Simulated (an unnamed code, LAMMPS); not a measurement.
## Finding the fault: glassy 42SiO2-31B2O3-14K2O-14Al2O3 (mol %) (140 atoms)

Program: the unnamed code. The cell: 15 Si, 22 B, 10 K, 10 Al and 83 O.

input.yaml

```yaml
crystal:
  lattice:
    - [12.19917, 0.0, 0.0]
    - [0.0, 12.19917, 0.0]
    - [0.0, 0.0, 12.19917]
  atoms:
    - { symbol: Si, position: [0.88379, 0.493, 0.96295] }
    - { symbol: Si, position: [0.8023, 0.52191, 0.56959] }
    - { symbol: Si, position: [0.19278, 0.60651, 0.63309] }
    - { symbol: Si, position: [0.51498, 0.32218, 0.74384] }
    - { symbol: Si, position: [0.69346, 0.35727, 0.42647] }
    - { symbol: Si, position: [0.95321, 0.3144, 0.59704] }
    - { symbol: Si, position: [0.16973, 0.84594, 0.83337] }
    - { symbol: Si, position: [0.68725, 0.1418, 0.55676] }
    - { symbol: Si, position: [0.10025, 0.58564, 0.85069] }
    - { symbol: Si, position: [0.86538, 0.71642, 0.42493] }
    - { symbol: Si, position: [0.82334, 0.93037, 0.54784] }
    - { symbol: Si, position: [0.01023, 0.00933, 0.71117] }
    - { symbol: Si, position: [0.50889, 0.20947, 0.08149] }
    - { symbol: Si, position: [0.02336, 0.4465, 0.25435] }
    - { symbol: Si, position: [0.19189, 0.08308, 0.5496] }
    - { symbol: B, position: [0.10166, 0.71186, 0.36068] }
    - { symbol: B, position: [0.16758, 0.34732, 0.70471] }
    - { symbol: B, position: [0.41242, 0.64183, 0.74428] }
    [... 116 atom lines left out ...]
    - { symbol: O, position: [0.8441, 0.64454, 0.53817] }
    - { symbol: O, position: [0.71, 0.47762, 0.48322] }
    - { symbol: O, position: [0.75558, 0.67992, 0.35575] }
    - { symbol: O, position: [0.43313, 0.36924, 0.83836] }
    - { symbol: O, position: [0.98047, 0.32458, 0.22543] }
    - { symbol: O, position: [0.40346, 0.23447, 0.35732] }
kpoints:
  mp_grid: { grid: [1, 1, 1] }
hamiltonian:
  xc: pbe
scf:
  occupations: { method: fermi_dirac, width: 0.05 }
  max_iter: 75
output:
  forces: true
basis:
  ecutrho_ratio: 0
```

Launch:

```sh
$ dft run input.yaml --threads 4 --pin off --max-ram 8192MiB --backend cpu --events-out ev --progress --plain --runs-dir out
```

Log:

```text
Error: invalid value for `basis.ecutrho_ratio`: must be in [1, 1024]; got 0
```

Wall time 0.05 s (4 threads of Arm Neoverse V2, shared host); peak memory 0.072 GiB.

**Question.** What is wrong with this input, and how is it mended?

A density cutoff under the waves' own: basis.ecutrho_ratio = 0.

The fix is to take out basis.ecutrho_ratio.

The program refused it before any cycle.

[Logs are printed without paths, hosts, clocks, repeated set-up lines and the standing remarks that a program may print on its own settings, such as how far it seeks lower states.]

[Hosts, paths, dates, database ids (printed as entryN), source tags and the programs' standing remarks are cut or masked in the printed files.]
